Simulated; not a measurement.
# The gap of HfS2/HfS2/HfS2 (1T multilayer): a ladder of methods and an error budget

Wanted: the gap of HfS2/HfS2/HfS2 (1T multilayer) by functionals, hybrids and G0W0, carried to the basis limit, with what remains uncertain.

Main program and level: unnamed code; density functionals, hybrids, G0W0, plane waves, PAW.

### 1. The starting structure

The cell holds 9 atoms: 3 Hf and 6 S. Cell: a = 3.640 Å, b = 3.640 Å, c = 56.600 Å, α = 90.0°, β = 90.0°, γ = 120.0°. Regions: layer 1 (HfS2), 3 atoms (1 Hf and 2 S); layer 2 (HfS2), 3 atoms (1 Hf and 2 S); layer 3 (HfS2), 3 atoms (1 Hf and 2 S). Vacuum lies along c.

The start is a generated structure, not a measured one. At the settings of the band run the largest force is still 0.09 eV/Å. Spin-orbit coupling is left out unless a step names it. The Coulomb interaction is cut off across the vacuum.

### 2. Relaxing the structure

A relaxation at this level of theory: leftover forces would pass straight into the levels.

This step: DFT, PBE-D3(BJ), plane waves, PAW; PAW set soft_1.

input.yaml reads:

```yaml
crystal:
  lattice:
    - [3.64, 0.0, 0.0]
    - [-1.82, 3.1523324698, 0.0]
    - [0.0, 0.0, 56.6]
  atoms:
    - { symbol: Hf, position: [0.0, 0.0, 0.3957597173] }
    - { symbol: S, position: [0.3333333333, 0.6666666667, 0.4213780919] }
    - { symbol: S, position: [0.6666666667, 0.3333333333, 0.3701413428] }
    - { symbol: Hf, position: [0.0, 0.0, 0.5] }
    - { symbol: S, position: [0.3333333333, 0.6666666667, 0.5256183745] }
    - { symbol: S, position: [0.6666666667, 0.3333333333, 0.4743816255] }
    - { symbol: Hf, position: [0.0, 0.0, 0.6042402827] }
    - { symbol: S, position: [0.3333333333, 0.6666666667, 0.6298586572] }
    - { symbol: S, position: [0.6666666667, 0.3333333333, 0.5786219081] }
  periodic: [true, true, false]
kpoints:
  mp_grid: { grid: [6, 6, 1] }
hamiltonian:
  xc: pbe
  dispersion: d3bj
  pseudopotentials: { kind: paw, paw: { folder: soft_1 } }
scf:
  occupations: { method: fermi_dirac, width: 0.02 }
relax:
  f_tol: 0.01
  max_steps: 100
  cell: {}
```

Run with:

```console
> dft run input.yaml --threads 3 --pin off --max-ram 92160MiB --backend cuda --events-out ev --progress --plain --runs-dir out --devices 1 --max-vram 13GiB
```

Numbers of over 12 decimals in the logs are rounded to 6 here.

Output:

```text
GPUs: using 1 of 1 available (devices: 1).
Engine: dft, x86_64-unknown-linux-gnu
Pseudopotentials: kind: paw
Pseudopotential: Hf, paw, valence charge 26, recommended cutoff 420 eV (normal), soft_1/Hf.paw
Pseudopotential: S, paw, valence charge 6, recommended cutoff 420 eV (normal), soft_1/S.paw
Functional definition: PBE
  parameter kappa = 0.804
  parameter beta = 0.066725
  exchange = pbe_x(kappa = kappa, mu = beta*pi^2/3)
  correlation = pbe_c(beta = beta)
device memory: the entry about to start is reckoned to put 5.3 GiB on a device that reports 40.8 GiB free (of which the cap on the GPU budget leaves the run 13.0 GiB)
GPU FFT provider: cuFFT
GPU libraries: cuBLAS 13.8.2, cuFFT 12.4.0, cuSOLVER 12.3.4
Crystal: 9 atoms, lattice volume = 649.456 Å³
Basis set: ecut = 420 eV, 12489 PW (Γ), exchange–correlation on 50×50×768 points (8 copies of the dense FFT grid, shifted against one another)
Bands: 69, of which v1, the nominal top of the filled ones, is band 57 counted from 1 (56 counted from 0)
Symmetry: 12 space group operations
Space group: P-3m1 (ITA 164), of the structure as read, at distance tolerance 8.7e-5 Å
k-points: 7 of 36
Non-local potential: Hf, projectors of the file, l = 0: 3, l = 1: 2, l = 2: 2, l = 3: 3
Non-local potential: S, projectors of the file, l = 0: 2, l = 1: 2, l = 2: 1
PAW form: soft (Blöchl's): semilocal exchange-correlation on the pseudo side does not see the compensation charge
PAW one-centre angular grid: Hf, 590 points (default); XC on 64 Gauss nodes
PAW one-centre angular grid: S, 110 points (default); XC on 64 Gauss nodes
Initial density: superposition of atomic densities (neutral atoms: chi_scale 0, normalization atom)
Initial wavefunctions: pseudopotential atomic-orbital guess
GPU buffer pool allocated for 240000 grid points (all kernels)
GPU transforms: local potential and band sums: pruned to the plane-wave sphere, on 25×25×384
Functional: x = pbe(κ = 0.804, μ = 0.219515), c = pbe(β = 0.066725)
SCF iter   1: F=—  HF=-52598.357306 eV  |F-HF|=—  |Δ(HF+E_count)|=         —  Δρ=2.97e-2  dr2=9.33e0  ethr=3.10e-3  ⟨swp⟩=14.3  Hψ=3090  notcnv=0  defer=2
preconditioner: auto → Resta (q_TF=auto, 2.042 Å⁻¹)  ε∞=2.4  [insulator: Δε(μ)=2.170 eV  Ē_g=11.535 eV  σ=0.020 eV  W_gap=1.00  n_scr=78 (ndim 8)  ℏωp=13.8 eV  f_vac=0.679  D(μ)=0.00/eV (n_scr^D=0)  ε∞_Penn≈2.4  vacuum switching on, ρ_ref=9.6e-3 e/Å³]
SCF iter   2: F=—  HF=-52595.834765 eV  |F-HF|=—  |Δ(HF+E_count)|=    2.52e0  Δρ=1.16e-2  dr2=9.83e-1  ethr=3.10e-3  ⟨swp⟩=4.7  Hψ=1263  notcnv=0  defer=24
SCF iter   3: F=—  HF=-52595.667151 eV  |F-HF|=—  |Δ(HF+E_count)|=   1.68e-1  Δρ=5.86e-3  dr2=1.91e-1  ethr=8.62e-4  ⟨swp⟩=3.7  Hψ=1106  notcnv=0  defer=24
[...]
SCF converged after 9 iterations
Free energy (F): -52595.688818 eV
Harris-Foulkes:  -52595.688818 eV  (|F-HF|=2.84e-10)
Internal energy: -52595.688818 eV  (E = F + TS)
E sigma→0 (E₀):  -52595.688818 eV
Fermi energy:    -5.764586 eV
--- Per-component energies (eV) ---
  E_band       = -2371.282435
  E_kinetic    = 1849.937814
  E_local      = -921649.372083  (includes V_loc(G=0)·N_el)
  E_nonlocal   = 390.286905
  E_hartree    = 459267.078259
  E_xc         = -1332.278181
  E_vxc        = -1259.464375  (∫ρ·V_xc dr)
  E_paw        = -26744.595615  (= ΣΔE_a)
  E_vpaw       = -236.827157  (= ΣTr[D̂ρ^β])
  E_aug_tail   = 0.000244  (compensation charges beyond the density's cutoff)
  E_ewald      = 435625.953672
  E_disp       = -2.699834  (pairwise vdW)
  E_smearing   = -0.000000  (= −TS)
  E_closure    = 0.000000  (closes the sum)
  Σ components = -52595.688818   (vs F -52595.688818, Δ=0.00e0)
--- Forces (eV/Å), atoms counted from 1 ---
  atom   1  Hf     0.00000000    -0.00000000     0.00106631
  atom   2  S      0.00000000    -0.00000000     0.00281797
  atom   3  S     -0.00000000     0.00000000    -0.00188354
  atom   4  Hf     0.00000000     0.00000000     0.00000000
  atom   5  S      0.00000000    -0.00000000     0.00286188
  atom   6  S     -0.00000000     0.00000000    -0.00286188
  atom   7  Hf    -0.00000000     0.00000000    -0.00106631
  atom   8  S      0.00000000    -0.00000000     0.00188354
  atom   9  S     -0.00000000     0.00000000    -0.00281797
  max |Σ_I F_I| component: 8.67e-19 eV/Å
--- 2D stress c σ (N/m, compression-positive) ---
        0.013794       0.000000       0.000000
        0.000000       0.013794       0.000000
        0.000000       0.000000       0.000000
  P = ½ c Tr σ = 0.0138 N/m
--- Band table (eV; the first three rows and the last of 7) ---
  k-point 0: bands = [... 53 lower, -6.3594, -6.3594, -6.3126, -6.3126, -4.3223, -4.3223, -4.2938, -4.2938, ... 8 higher]
  k-point 1: bands = [... 53 lower, -6.9477, -6.8795, -6.8015, -6.4320, -4.4607, -4.4345, -4.4248, -3.5343, ... 8 higher]
  k-point 2: bands = [... 53 lower, -7.4009, -7.3187, -7.2809, -6.9539, -5.0073, -4.9530, -4.9110, -2.6378, ... 8 higher]
  k-point 6: bands = [... 53 lower, -8.1803, -8.1196, -8.1196, -7.9679, -3.6187, -3.5286, -3.4630, -2.8991, ... 8 higher]
--- Relaxed structure (4 steps of the walk, 4 accepted, 1 SCFs on fresh bases) ---
  F+E_penalty+E_count = -52595.68881844 eV   max|allowed force component| = 2.862e-3 eV/Å   (the final SCF, on the basis selected at the relaxed cell)
  cell:  # Å, volume = 640.3217 Å³
    - [3.614312, 0.0, 0]
    - [-1.807156, 3.130086, 0]
    - [0, 0, 56.6]
  atoms:
    - { symbol: Hf, position: [0, 0, 0.397911] }
    - { symbol: S, position: [0.333333, 0.666667, 0.423580] }
    - { symbol: S, position: [0.666667, 0.333333, 0.372190] }
    - { symbol: Hf, position: [0, 0, 0.500000] }
    - { symbol: S, position: [0.333333, 0.666667, 0.525655] }
    - { symbol: S, position: [0.666667, 0.333333, 0.474345] }
    - { symbol: Hf, position: [0, 0, 0.602089] }
    - { symbol: S, position: [0.333333, 0.666667, 0.627810] }
    - { symbol: S, position: [0.666667, 0.333333, 0.576420] }
```

Run time: 12 s. Hardware: 1 × NVIDIA H100 80GB HBM3 (shared by 6 runs) with 3 threads of AMD EPYC 7R13 (Zen 3), shared host; peak memory 1.1 GiB.

The steps of the relaxation:

```
step  energy less that of the first step (eV)  largest force component (eV/Å)  volume (Å³)
   1                                   0.0000                          0.0696       649.46
   2                                  -0.0122                          0.0936       634.14
   3                                  -0.0195                          0.0696       639.96
   4                                  -0.0205                          0.0027       640.32
  5*                                  -0.0200                          0.0029       640.32
```

Relaxation steps marked * repeat the geometry before them on a plane-wave basis chosen anew for their cell, so energy and pressure can jump there.

Forces are held to the 12 operations that the run works with; a distortion that breaks them can't arise in this run.

```
cell as run  before  after  change
      a (Å)   3.640  3.614  -0.7 %
      b (Å)   3.640  3.614  -0.7 %
```

The atoms that moved most (Å, along periodic axes as changes of fractional coordinates times the final cell, across vacuum about the mean position):

```
atom     dx     dy      dz  length
  S9  0.000  0.000  -0.125   0.125
  S2  0.000  0.000   0.125   0.125
 Hf7  0.000  0.000  -0.122   0.122
 Hf1  0.000  0.000   0.122   0.122
  S8  0.000  0.000  -0.116   0.116
  S3  0.000  0.000   0.116   0.116
```

### 3. PBE bands

Levels along a band path, at the cheap level, show where the edges lie and whether the meshes to come will hold them.

This step: DFT, PBE, plane waves, PAW; PAW set soft_1.

The cell differs from the one that the last finished run ended in (c 56.600 → 52.100 Å).

input.yaml reads:

```yaml
crystal:
  lattice:
    - [3.6143115939, 0.0, 0.0]
    - [-1.8071557969, 3.1300856575, 0.0]
    - [0.0, 0.0, 52.1]
  atoms:
    - { symbol: Hf, position: [0.0, 0.0, 0.3890936916] }
    - { symbol: S, position: [0.3333333333, 0.6666666667, 0.4169792864] }
    - { symbol: S, position: [0.6666666667, 0.3333333333, 0.3611506974] }
    - { symbol: Hf, position: [0.0, 0.0, 0.5] }
    - { symbol: S, position: [0.3333333333, 0.6666666667, 0.5278709897] }
    - { symbol: S, position: [0.6666666667, 0.3333333333, 0.4721290103] }
    - { symbol: Hf, position: [0.0, 0.0, 0.6109063084] }
    - { symbol: S, position: [0.3333333333, 0.6666666667, 0.6388493026] }
    - { symbol: S, position: [0.6666666667, 0.3333333333, 0.5830207136] }
  periodic: [true, true, false]
kpoints:
  mp_grid: { grid: [6, 6, 1] }
  band_path:
    path:
      - [0, 0, 0]
      - [0.5, 0, 0]
      - [0.3333333333333, 0.3333333333333, 0]
      - [0, 0, 0]
    npoints: 10
hamiltonian:
  xc: pbe
  pseudopotentials: { kind: paw, paw: { folder: soft_1 } }
scf:
  occupations: { method: fermi_dirac, width: 0.02 }
  n_extra_bands: 7
output:
  eigenvalues: true
  forces: true
  stress: true
  write_density: true
  write_potential: true
  elf: true
  volumetric_format: npy
```

Output:

```text
[...]
GPUs: using 1 of 1 available (devices: 1).
[...]
GPU FFT provider: cuFFT
GPU libraries: cuBLAS 13.8.2, cuFFT 12.4.0, cuSOLVER 12.3.4
Crystal: 9 atoms, lattice volume = 589.413 Å³
Basis set: ecut = 420 eV, 11395 PW (Γ), exchange–correlation on 50×50×720 points (8 copies of the dense FFT grid, shifted against one another)
Bands: 64, of which v1, the nominal top of the filled ones, is band 57 counted from 1 (56 counted from 0)
Symmetry: 12 space group operations
[...]
k-points: 7 of 36
[...]
GPU buffer pool allocated for 225000 grid points (all kernels)
[...]
SCF iter   1: F=—  HF=-52595.594135 eV  |F-HF|=—  |Δ(HF+E_count)|=         —  Δρ=3.09e-2  dr2=8.92e0  ethr=3.10e-3  ⟨swp⟩=15.6  Hψ=2920  notcnv=0
[...]
SCF iter  10: F=-52592.988992 eV  HF=-52592.988992 eV  |F-HF|=2.94e-8  |Δ(HF+E_count)|=   3.30e-8  Δρ=3.20e-6  dr2=8.12e-8  ethr=8.77e-11  ⟨swp⟩=29.4  Hψ=6626  notcnv=0
SCF 1 converged in 10 iterations: F = -52592.988992 eV  dr2 = 8.12e-8
[...]
NSCF: frozen V_eff on 31 k-points
WARN: The output density's exchange-correlation potential varies sharply where the density is thin. Do not read a vacuum level from v_tot or v_xc, or from such a field of the output density. On a cell that repeats whose density bears no net charge and no dipole along the vacuum's axis use v_es (v_loc + v_h of the components); under efield.dipole_correction with no amplitude use v_es + v_field, which holds any externa [...]
SCF converged after 10 iterations
Free energy (F): -52592.988992 eV
[...]
Internal energy: -52592.988992 eV  (E = F + TS)
E sigma→0 (E₀):  -52592.988992 eV
Fermi energy:    -5.764852 eV
[...]
--- Forces (eV/Å), atoms counted from 1 ---
  atom   1  Hf     0.00000000    -0.00000000    -0.07739255
  atom   2  S      0.00000000    -0.00000000    -0.02732632
  atom   3  S     -0.00000000     0.00000000    -0.08928786
  atom   4  Hf     0.00000000     0.00000000     0.00000000
  atom   5  S      0.00000000    -0.00000000    -0.01108816
  atom   6  S     -0.00000000     0.00000000     0.01108816
  atom   7  Hf    -0.00000000     0.00000000     0.07739255
  atom   8  S      0.00000000    -0.00000000     0.08928786
  atom   9  S      0.00000000     0.00000000     0.02732632
  max |Σ_I F_I| component: 9.25e-18 eV/Å
--- 2D stress c σ (N/m, compression-positive) ---
        4.122741       0.000000       0.000000
        0.000000       4.122741       0.000000
        0.000000       0.000000       0.000000
  P = ½ c Tr σ = 4.1227 N/m
--- Band table (eV; the first three rows and the last of 7) ---
  k-point 0: bands = [... 53 lower, -6.3597, -6.3597, -6.3129, -6.3129, -4.3225, -4.3225, -4.2941, -4.2941, ... 3 higher]
  k-point 1: bands = [... 53 lower, -6.9480, -6.8798, -6.8018, -6.4322, -4.4610, -4.4348, -4.4251, -3.5345, ... 3 higher]
  k-point 2: bands = [... 53 lower, -7.4012, -7.3190, -7.2812, -6.9541, -5.0075, -4.9533, -4.9113, -2.6381, ... 3 higher]
  k-point 6: bands = [... 53 lower, -8.1806, -8.1199, -8.1199, -7.9681, -3.6189, -3.5289, -3.4633, -2.8993, ... 3 higher]
```

The job ended after 7.7 s (1 × NVIDIA H100 80GB HBM3 (shared by 6 runs) with 3 threads; peak memory 1.2 GiB; 9 s of CPU time).

The column dr2 measures how far the density is from self-consistency, as an energy; F and HF (Harris–Foulkes) agree once it is small.

This step gave:

| Quantity | Value |
| --- | --- |
| filled bands | 57 |
| gap | 1.103 eV |
| valence top at | Γ |
| conduction bottom at | M |
| least direct gap | 1.915 eV |
| cell height | 52.10 Å |
| thickness between outer atoms | 14.47 Å |
| ionisation potential (top face) | 6.313 eV |
| electron affinity (top face) | 5.210 eV |

The gap is indirect, with the least direct gap 0.81 eV higher.

Electronic bands along the path, in eV, zero at the top of the highest nominally filled band:

```
  point  band 54  band 55  band 56  band 57  band 58  band 59  band 60  band 61
      Γ    -0.05    -0.05     0.00     0.00     1.99     1.99     2.02     2.02
halfway    -0.87    -0.85    -0.61    -0.35     1.57     1.59     1.62     3.27
      M    -1.23    -1.10    -1.00    -0.94     1.10     1.17     1.21     4.12
halfway    -1.82    -1.60    -1.42    -1.22     1.91     2.03     2.12     3.85
      K    -1.87    -1.81    -1.81    -1.66     2.69     2.78     2.85     3.41
halfway    -1.62    -0.75    -0.64    -0.57     2.24     2.33     2.41     2.51
      Γ    -0.05    -0.05     0.00     0.00     1.99     1.99     2.02     2.02
```

ELF in the ca plane at fractional y = 0.000, with atoms of Hf within 0.2 Å of it. It is the smooth field of the valence electrons, not physical close to the nuclei.

Ten even steps from '0' (0.00) to '9' (0.85), each cell a mean:
```
00000000000000000000004999720100000001599972
00000000000000000023322577413320001332267631
00000000000000001357773211257752014776311125
00000000000000013578987422589973016898731258
00000000000000013689998523689984016899742368
00000000000000002468886211478873015888521147
00000000000000000235642343235641003564234323
00000000000000000011213799611210000121389851
00000000000000000000005999820000000001699982
```
Columns run along c (16.0 Å, from fractional 0.22 to 0.53 of the cell), rows up along a (3.6 Å). Atoms in or near the plane, at fractional coordinates: Hf at (0.39, 0.00), Hf at (0.50, 0.00).

Electrostatic potential energy in the ca plane at fractional y = 0.000, with atoms of Hf within 0.2 Å of it. With pseudopotentials it is smooth inside the atoms' cores, unlike the true potential.

Ten even steps from '0' (-39 eV) to '9' (0 eV), each cell a mean:
```
99999999999999999999872010047999999986201005
99999999999999999999875201368999999987510136
99999999999999999999887656788999999988765678
99999999999999999998888888888899999888888888
99999999999999999998888888888889999888888888
99999999999999999999888777888899999888877788
99999999999999999999886433578999999988643357
99999999999999999999873000158999999987300016
99999999999999999999861031047999999986103104
```
Columns run along c (16.0 Å, from fractional 0.22 to 0.53 of the cell; values clipped at the 3rd and 97th percentile), rows up along a (3.6 Å). Atoms in or near the plane, at fractional coordinates: Hf at (0.39, 0.00), Hf at (0.50, 0.00).

### 4. PBE+SOC

The many-body steps leave out spin-orbit coupling, so its effect is taken from a two-component run, with twice the bands.

This step: DFT, PBE with spin-orbit coupling, plane waves, PAW; PAW set soft_1.

Changes to input.yaml since step 3:

```diff
@@ -20,13 +20,16 @@
     path:
-      - [0, 0, 0]
-      - [0.5, 0, 0]
-      - [0.3333333333333, 0.3333333333333, 0]
-      - [0, 0, 0]
-    npoints: 10
+      - [0.0, 0.0, 0.0]
+      - [0.5, 0.0, 0.0]
+      - [0.3333333333, 0.3333333333, 0.0]
+      - [0.25, 0.0, 0.0]
+    npoints: 1
 hamiltonian:
   xc: pbe
-  pseudopotentials: { kind: paw, paw: { folder: soft_1 } }
+  pseudopotentials: { kind: paw_fr, paw: { folder: soft_1 } }
 scf:
   occupations: { method: fermi_dirac, width: 0.02 }
-  n_extra_bands: 7
+  n_extra_bands: 14
+magnetization:
+  noncollinear: true
+  spin_orbit: true
 output:
@@ -35,5 +38 @@
   stress: true
-  write_density: true
-  write_potential: true
-  elf: true
-  volumetric_format: npy
```

Output:

```text
[...]
GPUs: using 1 of 1 available (devices: 1).
[...]
non-collinear run that drives no moment, with spin-orbit: no starting moment large enough to seed its density (crystal.atoms[].spin), no starting occupations that ask for one, no magnetisation constraint and no magnetic field, so the semilocal B_xc is pinned to zero
[...]
k-point 1: bands = [... 110 lower, -6.7737, -6.7737, -6.4247, -6.4247, -4.4574, -4.4574, -4.4324, -4.4324, ... 10 higher]
  k-point 2: bands = [... 110 lower, -7.2378, -7.2378, -6.9348, -6.9348, -5.0008, -5.0008, -4.9467, -4.9467, ... 10 higher]
  k-point 6: bands = [... 110 lower, -8.1110, -8.1110, -7.9489, -7.9489, -3.6206, -3.6206, -3.5337, -3.5337, ... 10 higher]
[key lines of the parts left out:]
SCF converged after 11 iterations
Magnetization: |M| = 0.0000 μB,  M = (+0.0000, +0.0000, +0.0000) μB
Free energy (F): -52648.953912 eV
Fermi energy:    -5.734191 eV
P = ½ c Tr σ = 3.8358 N/m
```

Run time: 9.5 s. Hardware: 1 × NVIDIA H100 80GB HBM3 (shared by 6 runs) with 3 threads; peak memory 1.3 GiB; 15 s of CPU time.

Numbers from this step:

```
gap                             : 1.040 eV
valence top at                  : Γ
conduction bottom at            : M
least direct gap                : 1.910 eV
ionisation potential (top face) : 6.244 eV
electron affinity (top face)    : 5.204 eV
```

The gap stands −0.06 eV against PBE.

(Continued in part 2 of 2.)

[Paths, hosts, dates, memory and timing lines, banners, echoed tables and standing remarks are left out of the program output.]

[Logs are printed without paths, hosts, clocks, repeated set-up lines and the standing remarks that a program may print on its own settings, such as how far it seeks lower states.]

[Runs of the session that timed out or met a known fault of the program may be left out.]

[Cells called generated may have been cut or substituted from an entry of the Crystallography Open Database or the Materials Project.]

[Hosts, paths, dates, database ids (printed as entryN), source tags and the programs' standing remarks are cut or masked in the printed files.]
